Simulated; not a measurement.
## Ta2CS2 MXene bilayer, AB: dipole of the cell against applied field, fitted and tested on a withheld row

System: Ta2CS2 MXene bilayer, AB, 4 S, 4 Ta and 2 C in the cell. Cell as run: a = 3.257, b = 3.257, c = 32.559 Å, angles 90.0, 90.0, 120.0°, 10 atoms. From the study “Ta2CS2 MXene bilayer (AB) in a perpendicular field”.

Method: plane-wave DFT, PBE-D3(BJ), built-in PAW; response to a field along the normal, atoms held. The program's warnings: xc potential rough in thin density. There is no gap over 0.03 eV, with or without the field. The main runs have no spin polarisation; a magnetic state could lie lower and would change these results. The field series itself is without spin-orbit coupling.

The table, with one value held back:

```
applied field (V/Å)  dipole of the cell (e·Å)
              -0.25                   -0.2081
              -0.03                   -0.0250
                  0                    0.0000
               0.03                    0.0250
               0.15                         ?
               0.25                    0.2081
```

Q: Choose a law, fit it, and give the withheld dipole of the cell (applied field = 0.15 V/Å).

**Law.** In a weak field the induced dipole is proportional to the field, so the points should lie on a straight line whose intercept is the permanent dipole. In symbols, p = c0 + c1 F, with dipole of the cell in e·Å.

**Fit.** Least squares on 5 rows: the means are 0 for F and 0 for the value; the sums about the means are Sxx = 0.1268 and Sxy = 0.10555. So c1 = Sxy/Sxx = 0.832413 and c0 = 0 − c1 × 0 = 0.

```
applied field (V/Å)  computed       fit  computed − fit
              -0.25   -0.2081  -0.20810         0.00000
              -0.03   -0.0250  -0.02497        -0.00003
                  0    0.0000   0.00000         0.00000
               0.03    0.0250   0.02497         0.00003
               0.25    0.2081   0.20810         0.00000
```

The slope, 0.832 e Å²/V, is the response of the cell; times 14.40 eV Å it is a polarisability volume α of 12 Å³. Over the cell's area of 9.186 Å², 4πα/A = 16.4 Å, which in a slab model is d (1 − 1/ε).

**Prediction.** At applied field = 0.15 V/Å the law predicts 0.12486 e·Å. The computed value is 0.1249 e·Å, within one unit of its last digit of the prediction. The row lies between fitted rows, so this is an interpolation. The miss is of the size of the rounding of the printed values.

Wall times in the study that this comes from, which may hold more runs than are used here (PBE-D3(BJ), Ta2CS2, 10 atoms, k-mesh 18×18×1, cutoff 420 eV), all on 4 threads of Arm Neoverse V1, shared host:

| run | runs | wall time |
| --- | --- | --- |
| SCF, bands and DOS | 2 | 62 to 66 s each |
| SCF and bands | 4 | 36 to 37 s each |

[Logs are printed without paths, hosts, clocks, repeated set-up lines and the standing remarks that a program may print on its own settings, such as how far it seeks lower states.]

[Hosts, paths, dates, database ids (printed as entryN), source tags and the programs' standing remarks are cut or masked in the printed files.]

[Maps of the electrostatic potential energy from the program leave out the sawtooth potential of an applied field or a dipole correction, so their vacuum need not be flat; planar profiles and work functions include it.]
